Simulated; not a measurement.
Records of electronic-structure calculations.

## Effective band structure of Tl8IBr7 (I on 12 % of the Br sites, one arrangement)

The structure is monoclinic, space group Cm (No. 8). Conventional cell: a = 8.877 Å, b = 20.021 Å, c = 6.634 Å, α = 90.00°, β = 109.54°, γ = 90.00°. Tl has 4 Br at 3.15 to 3.36 Å and 1 I at 3.46 Å nearest. Nearest to Tl lie 4 Br at 3.16 to 3.34 Å and 1 I at 3.44 Å. Nearest to Tl lie 5 Br at 3.14 to 3.35 Å. Nearest to Tl lie 2 I at 3.29 to 3.72 Å and 5 Br at 3.37 to 3.71 Å and 2 Tl at 3.74 Å. Nearest to Tl lie 5 Br at 3.14 to 3.36 Å. Br has 5 Tl at 3.14 to 3.32 Å nearest. It derives from TlBr. Farther neighbours and most contacts between anions are not listed.

* method: DFT, PBE, plane-wave PAW, default files, scalar-relativistic
* program: unnamed code
* settings of one run: cutoff 420 eV, 4×4×4 k-mesh, Fermi-Dirac occupations, smearing width 0.02 eV, photon energies (21.2, 40.8, 150, 1486.7, 5414.7) eV, gaussian fwhm 0.45 eV, lorentzian fwhm at zero 0.05 eV, lorentzian slope 0.03 eV per eV, sample temperature 20 K, light linear, emission gaussian fwhm 0.3 eV, DOS method Gaussian, spectral half width 0.2 eV, supercell matrix ([0, -1, 0], [2, 2, 0], [1, 1, 2]), paw
* cost: 2 runs, 1.9 min in all on 4 threads of Intel Xeon Platinum 8488C (Sapphire Rapids), shared host (the runs of this entry)
* notes: The structure was built from a prototype and need not be the compound’s stable phase. The program’s warnings: gradients without spin orbit. Spin–orbit coupling is left out, which matters for the heavy atoms here. Semilocal Kohn–Sham gaps are too small.
* least gap of the main run, on its meshes and path: 2.14 eV
* valence top among the solved points: -0.03 eV, weight 0.94 at (0.50, 0.50, 0.50) of the small cell's zone
* conduction bottom among the solved points: 2.18 eV, weight 0.98 at (0.21, 0.21, 0.00) of the small cell's zone
* weight of the stored levels near the edges (6 eV each way at most) held by levels of under half a state: 15 %, in 5.4 levels a point
* strongest listed peak within 13 eV of the zero, at 1486.7 eV: 9.9 eV binding, mostly Tl 5d
* strongest listed peak within 13 eV of the zero, at 21.2 eV: 1.3 eV binding, mostly Br 4p
* Tl 5d centre of the filled part: -9.91 eV (10.0 states an atom)

In Tl8IBr7 (I on 12 % of the Br sites, one arrangement), 66 % of the unfolded weight of the stored levels near the edges (6 eV each way at most) lies in levels of weight 0.8 or more, which follow one band of the small cell, and 15 % in levels under 0.5 (counting the strongest levels, 40 or so a point); close or degenerate levels can share a band's weight without a visible splitting, and the cell has a gap of 2.14 eV. At 1486.7 eV the valence spectrum has its highest listed peak within 13 eV at 9.9 eV (Tl 5d).

[Hosts, paths, dates, database ids (printed as entryN), source tags and the programs' standing remarks are cut or masked in the printed files.]

[Maps of the electrostatic potential energy from the program leave out the sawtooth potential of an applied field or a dipole correction, so their vacuum need not be flat; work functions include it.]
